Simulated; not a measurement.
# (AlAs)2(MgSe)2 [001] superlattice, started as zinc blende: phonons and vibrational spectra

Aim: the phonons of (AlAs)2(MgSe)2 [001] superlattice, started as zinc blende at a cell relaxed beforehand at this level.

Program: an electronic-structure code. Level of theory: DFT LDA, scalar-relativistic, plane waves, PAW. Results are calculated unless marked as measured.

The structure was built from a prototype and need not be the compound's stable phase.

### 1. Set-up

Symmetry: Pmm2, No. 25, orthorhombic system. The conventional cell has a = 4.021 Å, b = 4.087 Å, c = 11.629 Å, α = 90.00°, β = 90.00°, γ = 90.00°. Nearest to Al lie 2 As at 2.40 Å and 2 Se at 2.50 Å. Al has 4 As at 2.40 to 2.50 Å nearest. Nearest to As lie 4 Al at 2.40 to 2.50 Å. As has 2 Al at 2.40 Å and 2 Mg at 2.52 Å nearest. Mg has 2 As at 2.52 Å and 2 Se at 2.59 Å nearest. Nearest to Mg lie 4 Se at 2.48 to 2.58 Å. Farther neighbours and most contacts between anions are not listed.

### 2. Zone-centre response

The cell comes from relaxations at this level that are not shown. The zone centre is the only wavevector solved here; it holds the modes that light can see, as far as symmetry allows. The response to a homogeneous field gives the Born charges and the dielectric tensor, and its change with displacement the Raman tensors.

File input.yaml:

```yaml
crystal:
  lattice:
    - [2.8435487161, 2.8435487161, 0.0]
    - [-2.8900090882, 2.8900090882, 0.0]
    - [0.0, 0.0, 11.6294970999]
  atoms:
    - { symbol: Al, position: [0.0, 0.0, 0.0118009447] }
    - { symbol: Al, position: [0.5, 0.5, 0.2486696233] }
    - { symbol: As, position: [0.5, 0.0, 0.1245633128] }
    - { symbol: As, position: [0.0, 0.5, 0.3609339904] }
    - { symbol: Mg, position: [0.0, 0.0, 0.4879186837] }
    - { symbol: Mg, position: [0.5, 0.5, 0.749348789] }
    - { symbol: Se, position: [0.5, 0.0, 0.6280858711] }
    - { symbol: Se, position: [0.0, 0.5, 0.888678785] }
kpoints:
  mp_grid: { grid: [8, 8, 4] }
hamiltonian:
  xc: lda
scf:
  occupations: { method: fixed }
output:
  eigenvalues: true
phonons:
  method: dfpt
  dielectric: true
  rigid_motions: translations
  raman: true
```

Run with:

```console
dft run input.yaml --threads 4 --pin off --max-ram 14336MiB --backend cpu --events-out ev --progress --plain --runs-dir out
```

Numbers of over 12 decimals in the logs are rounded to 6 here.

Output:

```text
Engine: dft, x86_64-unknown-linux-gnu
Pseudopotentials: kind: paw
Pseudopotential: Al, paw, valence charge 3, recommended cutoff 420 eV (normal), Al.paw
Pseudopotential: As, paw, valence charge 15, recommended cutoff 420 eV (normal), As.paw
Pseudopotential: Mg, paw, valence charge 10, recommended cutoff 420 eV (normal), Mg.paw
Pseudopotential: Se, paw, valence charge 16, recommended cutoff 420 eV (normal), Se.paw
Functional definition: SPW92
  exchange = slater_x
  correlation = pw_c
Crystal: 8 atoms, lattice volume = 191.140 Å³
Basis set: ecut = 420 eV, 3751 PW (Γ), exchange–correlation on 54×60×160 points (8 copies of the dense FFT grid, shifted against one another)
Bands: 53, of which v1, the nominal top of the filled ones, is band 44 counted from 1 (43 counted from 0)
Symmetry: 4 space group operations
k-points: 132 of 256 (irreducible under 1 space group operation, time reversal used)
Non-local potential: Al, projectors of the file, l = 0: 2, l = 1: 2, l = 2: 1
Non-local potential: As, projectors of the file, l = 0: 2, l = 1: 2, l = 2: 3, l = 3: 1
Non-local potential: Mg, projectors of the file, l = 0: 3, l = 1: 2, l = 2: 1
Non-local potential: Se, projectors of the file, l = 0: 2, l = 1: 2, l = 2: 3, l = 3: 1
PAW form: soft (Blöchl's): semilocal exchange-correlation on the pseudo side does not see the compensation charge
PAW frozen core: Al, regenerated for the run's functional, and the local potential with it (the file was generated under x = pbe(κ = 0.804, μ = 0.219515), c = pbe(β = 0.066725))
PAW frozen core: As, regenerated for the run's functional, and the local potential with it (the file was generated under x = pbe(κ = 0.804, μ = 0.219515), c = pbe(β = 0.066725))
PAW frozen core: Mg, regenerated for the run's functional, and the local potential with it (the file was generated under x = pbe(κ = 0.804, μ = 0.219515), c = pbe(β = 0.066725))
PAW frozen core: Se, regenerated for the run's functional, and the local potential with it (the file was generated under x = pbe(κ = 0.804, μ = 0.219515), c = pbe(β = 0.066725))
PAW one-centre angular grid: Al, 110 points (default); XC on 64 Gauss nodes
PAW one-centre angular grid: As, 590 points (default); XC on 64 Gauss nodes
PAW one-centre angular grid: Mg, 110 points (default); XC on 64 Gauss nodes
PAW one-centre angular grid: Se, 590 points (default); XC on 64 Gauss nodes
Initial density: superposition of atomic densities (neutral atoms: chi_scale 0, normalization atom), corrected by the library's trained network
Initial wavefunctions: pseudopotential atomic-orbital guess
Functional: x = slater, c = lda
SCF iter   1: F=—  HF=-25148.930675 eV  |F-HF|=—  |Δ(HF+E_count)|=         —  Δρ=4.98e-3  dr2=3.47e-2  ethr=1.77e-3  ⟨swp⟩=4.8  Hψ=21651  notcnv=0  defer=880
preconditioner: auto → Resta (q_TF=auto, 2.397 Å⁻¹)  ε∞=3.9  [insulator: Δε(μ)=0.615 eV  Ē_g=8.979 eV  n_scr=48 (ndim 8)  ℏωp=15.2 eV  f_vac=0.039  ε∞_Penn≈3.9]
SCF iter   2: F=—  HF=-25148.919652 eV  |F-HF|=—  |Δ(HF+E_count)|=   1.10e-2  Δρ=2.39e-3  dr2=6.61e-3  ethr=3.94e-5  ⟨swp⟩=2.3  Hψ=14170  notcnv=0  defer=924
SCF iter   3: F=—  HF=-25148.918279 eV  |F-HF|=—  |Δ(HF+E_count)|=   1.37e-3  Δρ=7.03e-4  dr2=8.63e-4  ethr=7.51e-6  ⟨swp⟩=2.0  Hψ=12509  notcnv=0  defer=924
SCF iter   4: F=—  HF=-25148.918196 eV  |F-HF|=—  |Δ(HF+E_count)|=   8.26e-5  Δρ=1.30e-4  dr2=5.07e-5  ethr=9.81e-7  ⟨swp⟩=2.0  Hψ=10193  notcnv=0  defer=923
SCF iter   5: F=—  HF=-25148.918172 eV  |F-HF|=—  |Δ(HF+E_count)|=   2.42e-5  Δρ=4.95e-5  dr2=4.97e-6  ethr=5.77e-8  ⟨swp⟩=2.0  Hψ=12113  notcnv=0  defer=627
SCF iter   6: F=—  HF=-25148.918175 eV  |F-HF|=—  |Δ(HF+E_count)|=   3.07e-6  Δρ=1.61e-5  dr2=7.06e-7  ethr=5.65e-9  ⟨swp⟩=2.0  Hψ=9975  notcnv=0  defer=469
SCF iter   7: F=—  HF=-25148.918175 eV  |F-HF|=—  |Δ(HF+E_count)|=   5.10e-8  Δρ=4.59e-6  dr2=6.20e-8  ethr=8.02e-10  ⟨swp⟩=2.2  Hψ=11708  notcnv=0  defer=470
SCF iter   8: F=—  HF=-25148.918175 eV  |F-HF|=—  |Δ(HF+E_count)|=   2.61e-9  Δρ=1.58e-6  dr2=7.40e-9  ethr=7.04e-11  ⟨swp⟩=2.0  Hψ=12113  notcnv=0  defer=470
SCF iter   9: F=—  HF=-25148.918175 eV  |F-HF|=—  |Δ(HF+E_count)|=   2.66e-9  Δρ=5.22e-7  dr2=5.54e-10  ethr=8.41e-12  ⟨swp⟩=2.4  Hψ=12189  notcnv=0  defer=470
SCF iter  10: F=—  HF=-25148.918175 eV  |F-HF|=—  |Δ(HF+E_count)|=  9.09e-11  Δρ=1.45e-7  dr2=6.81e-11  ethr=1.00e-12  ⟨swp⟩=15.3  Hψ=45852  notcnv=0
SCF iter  11: F=-25148.918175 eV  HF=-25148.918175 eV  |F-HF|=7.28e-12  |Δ(HF+E_count)|=  4.00e-11  Δρ=7.19e-8  dr2=1.57e-11  ethr=1.00e-12  ⟨swp⟩=6.0  Hψ=33156  notcnv=0
SCF 1 converged in 11 iterations: F = -25148.918175 eV  dr2 = 1.57e-11
  greatest PAW one-centre occupation: 1.000 electrons in one spin orbital (limit 2), on the Mg atom at site 4 (counted from 0), in its partial waves of l = 1
DFPT response loops at Γ: preconditioner auto → Resta (q_TF=auto, 2.397 Å⁻¹)  ε∞=11.1 (no band partly filled); β = 1.00, the filter's whole step (`scf.mixing.beta` (0.50) is not read by the response loops at its default; to damp them type it under 1.00, their step now; it binds the ground state too); Broyden in place of MSR1
── the response to a field inside a basis, on 20×20×8 k-points: an SCF that follows is theirs, and a resumed run solves both again ──
Bands: 45, of which v1, the nominal top of the filled ones, is band 44 counted from 1 (43 counted from 0)
k-points: 400
Initial density: handed on by an earlier stage of this run
Initial wavefunctions: pseudopotential atomic-orbital guess (no wavefunctions were taken with the density)
Eigensolver: Dense (400 Hₖ)
SCF iter   1: F=—  HF=-25148.709806 eV  |F-HF|=—  |Δ(HF+E_count)|=         —  Δρ=3.88e-4  dr2=1.66e-4  ethr=1.00e-1
preconditioner: auto → Resta (q_TF=auto, 2.397 Å⁻¹)  ε∞=5.4  [insulator: Δε(μ)=0.530 eV  Ē_g=7.231 eV  n_scr=48 (ndim 8)  ℏωp=15.2 eV  f_vac=0.034  ε∞_Penn≈5.4]
SCF iter   2: F=—  HF=-25148.709809 eV  |F-HF|=—  |Δ(HF+E_count)|=   2.87e-6  Δρ=2.22e-4  dr2=5.77e-5  ethr=1.88e-7
SCF iter   3: F=—  HF=-25148.709815 eV  |F-HF|=—  |Δ(HF+E_count)|=   6.59e-6  Δρ=3.01e-5  dr2=2.01e-6  ethr=6.55e-8
SCF iter   4: F=—  HF=-25148.709815 eV  |F-HF|=—  |Δ(HF+E_count)|=   6.25e-7  Δρ=1.22e-5  dr2=2.84e-7  ethr=2.29e-9
SCF iter   5: F=—  HF=-25148.709815 eV  |F-HF|=—  |Δ(HF+E_count)|=   6.87e-8  Δρ=3.18e-6  dr2=2.51e-8  ethr=3.22e-10
SCF iter   6: F=—  HF=-25148.709815 eV  |F-HF|=—  |Δ(HF+E_count)|=   4.51e-9  Δρ=1.05e-6  dr2=3.51e-9  ethr=2.85e-11
SCF iter   7: F=—  HF=-25148.709815 eV  |F-HF|=—  |Δ(HF+E_count)|=  3.20e-10  Δρ=3.91e-7  dr2=4.84e-10  ethr=3.99e-12
[...]
k-point 2: bands = [... 40 lower, 4.5120, 4.5839, 5.3970, 6.1546, 7.1399, 7.8789, 8.2019, 8.5854, ... 5 higher]
  k-point 131: bands = [... 40 lower, 3.3181, 3.4954, 4.1436, 4.3333, 8.0126, 8.1542, 8.5374, 8.8171, ... 5 higher]
--- Phonons (Γ-DFPT): 16 representative perturbations + reference, on 132 of 256 k-points (Σ response iterations 53) ---
  k mesh reduced under 1 symmetry operation, with k and −k counted as one. Each operation leaves every solved perturbation unchanged. A smaller set is not considered because the run solves the response to a homogeneous field
  ASR residual: 5.102e-5 → 0.000e0 eV/Å²; symmetrization residual: 1.065e-5 eV/Å²
  ASR residual per site (eV/Å²): 4.55e-6 3.00e-5 1.24e-5 1.44e-5 3.86e-5 5.10e-5 3.52e-5 5.02e-5
  Γ frequencies (cm⁻¹): 0.00 0.00 0.00 52.48 61.91 66.24 67.04 84.00 89.16 124.27 128.58 189.63 233.34 245.28 246.57 290.53 298.60 312.37 318.51 332.87 363.13 367.74 375.73 378.68
  ε∞ (high-frequency dielectric tensor):
        7.625138     0.013683     0.000000
        0.013683     7.625138    -0.000000
        0.000000    -0.000000     7.010285
  ε⁰ (static dielectric tensor: ions relaxed, cell fixed):
       10.639400    -0.300224     0.000000
       -0.300224    10.639400    -0.000000
        0.000000    -0.000000     9.578598
  ε⁰ − ε∞ (ionic part):
        3.014262    -0.313907     0.000000
       -0.313907     3.014262    -0.000000
        0.000000    -0.000000     2.568314
  softest optical mode at Γ: 52.48 cm⁻¹; the repairs (sum rule, projections) moved no ω² at Γ by more than (1.86 cm⁻¹)²
  Born effective charges Z* (e; rows j = field, columns β = displacement):
    site 0:
         2.58735   -0.07551    0.00000
        -0.07551    2.58735   -0.00000
         0.00000   -0.00000    1.77142
    site 1:
         2.34848   -0.01609   -0.00000
        -0.01609    2.34848   -0.00000
         0.00000   -0.00000    1.36783
    site 2:
        -2.03481   -0.05204    0.00000
        -0.05204   -2.03481    0.00000
         0.00000    0.00000   -1.37419
    site 3:
        -2.27398   -0.24426    0.00000
        -0.24426   -2.27398    0.00000
        -0.00000    0.00000   -1.91614
    site 4:
         1.70346   -0.07983    0.00000
        -0.07983    1.70346   -0.00000
        -0.00000    0.00000    2.35455
    site 5:
         1.79305    0.00087    0.00000
         0.00087    1.79305   -0.00000
         0.00000   -0.00000    2.55457
    site 6:
        -1.92908    0.02604    0.00000
         0.02604   -1.92908    0.00000
        -0.00000   -0.00000   -2.62848
    site 7:
        -2.19448    0.44081   -0.00000
         0.44081   -2.19448    0.00000
        -0.00000   -0.00000   -2.12956
  Z* charge neutrality: 2.357e-2 e pre-enforcement
  solved inside a basis spanned on kpoints, on 20×20×8 k-points transformed towards the longest dipole: ε∞ is read to err by 5.9e-2, Z* by 3.9e-2 e (field_mesh: kpoints solves on kpoints); Z* is corrected for what the basis lacks
  Raman tensors (in the event stream and the table raman_tensors.tsv): an entry may err by 5.6e0 Å², one of the second-order susceptibility by 1.2e1 pm/V (basis, points and sum rule); their sum over the sites missed zero by 1.796e-3 Å² ahead of its enforcement
  optical modes at Γ without the LO–TO term, one row a degenerate level:
      ω (cm⁻¹)  modes    IR ((D/Å)²/amu)  static Raman (Å⁴/amu)  depolarisation
         52.48      1             0.0429                 3.4347           0.750
         61.91      1             0.0636                47.6699           0.750
         66.24      1             0.0085                28.7332           0.750
         67.04      1             0.0250                11.3960           0.750
         84.00      1             0.0543                43.2650           0.750
         89.16      1             0.0472                11.3012           0.750
        124.27      1             0.0182                47.4550           0.516
        128.58      1             0.0305                19.1342           0.370
        189.63      1             0.0058                 5.2894           0.332
        233.34      1             2.2592                15.2787           0.750
        245.28      1             4.4613                 0.3687           0.750
        246.57      1             6.2783               100.5445           0.750
        290.53      1             4.8630                22.2226           0.750
        298.60      1            19.2308              1282.2464           0.141
        312.37      1             0.2017                99.5344           0.750
        318.51      1            11.0667               197.2220           0.750
        332.87      1             0.0862               535.5971           0.186
        363.13      1             2.5132                61.1785           0.750
        367.74      1             1.3886              5749.3885           0.028
        375.73      1             0.0349               499.3974           0.266
        378.68      1            11.5050                48.1745           0.750
  optical modes at Γ + LO–TO along q̂ = [1.0000, 0.0000, 0.0000]:
      ω (cm⁻¹)  modes    IR ((D/Å)²/amu)  static Raman (Å⁴/amu)  depolarisation
         52.69      1             0.0342                 3.1136           0.750
         62.17      1             0.0451                39.4642           0.750
         66.27      1             0.0073                28.2425           0.750
         67.15      1             0.0192                12.6096           0.750
         84.17      1             0.0408                39.2699           0.750
         89.31      1             0.0370                 9.7494           0.750
        124.27      1             0.0182                47.4550           0.516
        128.58      1             0.0305                19.1342           0.370
        189.63      1             0.0058                 5.2894           0.332
        234.58      1             1.4735                28.5134           0.750
        245.79      1             5.3325                42.1799           0.750
        257.07      1             2.3992                17.7355           0.750
        294.84      1             2.2934                 4.7824           0.750
        298.60      1            19.2308              1282.2464           0.141
        312.46      1             0.0310                71.2192           0.750
        331.13      1            15.2324               129.2113           0.750
        332.87      1             0.0862               535.5971           0.186
        364.98      1             0.6452                57.6644           0.750
        367.74      1             1.3886              5749.3885           0.028
[...]
optical modes at Γ + LO–TO along q̂ = [0.0000, 1.0000, 0.0000]:
      ω (cm⁻¹)  modes    IR ((D/Å)²/amu)  static Raman (Å⁴/amu)  depolarisation
[...]
optical modes at Γ + LO–TO along q̂ = [0.0000, 0.0000, 1.0000]:
      ω (cm⁻¹)  modes    IR ((D/Å)²/amu)  static Raman (Å⁴/amu)  depolarisation
[...]
233.34      1             2.2592                15.2787           0.750
        245.28      1             4.4613                 0.3687           0.750
        246.57      1             6.2783               100.5445           0.750
        290.53      1             4.8630                22.2226           0.750
        312.37      1             0.2017                99.5344           0.750
        318.51      1            11.0667               197.2220           0.750
        332.28      1             0.6489              1147.8369           0.147
        342.03      1            12.5944              2026.9929           0.084
        363.13      1             2.5132                61.1785           0.750
        374.37      1             3.9991              2109.5713           0.041
        376.64      1             3.5269              2934.7189           0.076
        378.68      1            11.5050                48.1745           0.750
[key lines of the parts left out:]
SCF converged after 11 iterations
Free energy (F): -25148.918175 eV
Fermi energy:    6.399393 eV
```

Wall time 52 min (4 threads of Intel Xeon Platinum 8559C (Emerald Rapids), shared host); peak memory 8.9 GiB.

The column dr2 measures how far the density is from self-consistency, as an energy; F and HF (Harris–Foulkes) agree once it is small.

Numbers from this step:

```
gap on the k-mesh                                       : 0.4860 eV
volume per atom                                         : 23.89 Å³
sum-rule residual before enforcement                    : 5.10e-5 eV/Å²
miss of the charge sum rule                             : 0.02357 e
estimated error of the dielectric tensor                : 0.05901
estimated error of the Born charges                     : 0.03897 e
point group                                             : mm2
highest optical mode at the zone centre (no LO-TO term) : 378.7 cm⁻¹
lowest optical zone-centre mode                         : 52.48 cm⁻¹
mean high-frequency dielectric constant                 : 7.420
largest Born charge (third of the trace)                : 2.315 e
mean static dielectric constant                         : 10.29
top of the zone-centre spectrum with the field          : 395.9 cm⁻¹
```

Without the LO-TO term. Patterns of degenerate modes are one choice out of their space. The modes at Γ (shares of kinetic energy by element, %):

```
mode  frequency (cm⁻¹)  symmetry  Al %  As %  Mg %  Se %
   1               0.0  acoustic    13    37    12    38
   2               0.0  acoustic    13    37    12    38
   3               0.0  acoustic    13    37    12    38
   4              52.5        B1     3     7    22    67
   5              61.9        B2     8    18    18    57
   6              66.2        B2     7    59    18    16
   7              67.0        B1    12    35    15    38
   8              84.0        B2    29    33     1    37
   9              89.2        B1    25    68     3     4
  10             124.3        A1     8    33     8    52
  11             128.6        A1     8    36     8    48
  12             189.6        A1     1    61     0    38
  13             233.3        B1     0     0    76    24
  14             245.3        B1     0     0    72    27
  15             246.6        B2    72     0     0    28
  16             290.5        B2    69    29     1     0
  17             298.6        A1     5     7    73    15
  18             312.4        B2     0    16    76     8
  19             318.5        B2     1     9    75    15
  20             332.9        A1     2     3    92     3
  21             363.1        B1    74    26     0     0
  22             367.7        A1    73    17     8     2
  23             375.7        A1    89     7     0     3
  24             378.7        B1    73    27     0     0
```

Displacements in mode 4 (52.5 cm⁻¹), the largest set to 1:
```
Al1 -0.33 -0.33  0.00
Al2 -0.23 -0.23  0.00
As3 -0.31 -0.31  0.00
As4 -0.19 -0.19  0.00
Mg5  1.00  1.00  0.00
Mg6 -0.48 -0.48  0.00
Se7  0.97  0.97  0.00
Se8 -0.47 -0.47  0.00
```

Displacements in mode 20 (332.9 cm⁻¹), the largest set to 1:
```
Al1  0.00  0.00 -0.07
Al2  0.00  0.00  0.17
As3  0.00  0.00 -0.01
As4  0.00  0.00  0.16
Mg5  0.00  0.00 -0.99
Mg6  0.00  0.00  1.00
Se7  0.00  0.00 -0.04
Se8  0.00  0.00 -0.14
```

Optical modes at the zone centre, without and with the macroscopic field of the longitudinal modes; each column is sorted by frequency, so a row need not hold one and the same mode. Modes with and without the field, by row:

```
rank among optical modes  no field (cm⁻¹)  q along (1, 0, 0) (cm⁻¹)  q along (0, 0, 1) (cm⁻¹)
                       1             52.5                      52.7                      52.5
                       2             61.9                      62.2                      61.9
                       3             66.2                      66.3                      66.2
                       4               67                      67.2                        67
                       5               84                      84.2                        84
                       6             89.2                      89.3                      89.2
                       7            124.3                     124.3                     124.3
                       8            128.6                     128.6                     128.7
                       9            189.6                     189.6                     189.6
                      10            233.3                     234.6                     233.3
                      11            245.3                     245.8                     245.3
                      12            246.6                     257.1                     246.6
                      13            290.5                     294.8                     290.5
                      14            298.6                     298.6                     312.4
                      15            312.4                     312.5                     318.5
                      16            318.5                     331.1                     332.3
                      17            332.9                     332.9                       342
                      18            363.1                       365                     363.1
                      19            367.7                     367.7                     374.4
                      20            375.7                     375.7                     376.6
                      21            378.7                     395.9                     378.7
```

[end of part 1 of 2]

[Logs are printed without paths, hosts, clocks, repeated set-up lines and the standing remarks that a program may print on its own settings, such as how far it seeks lower states.]

[Hosts, paths, dates, database ids (printed as entryN), source tags and the programs' standing remarks are cut or masked in the printed files.]
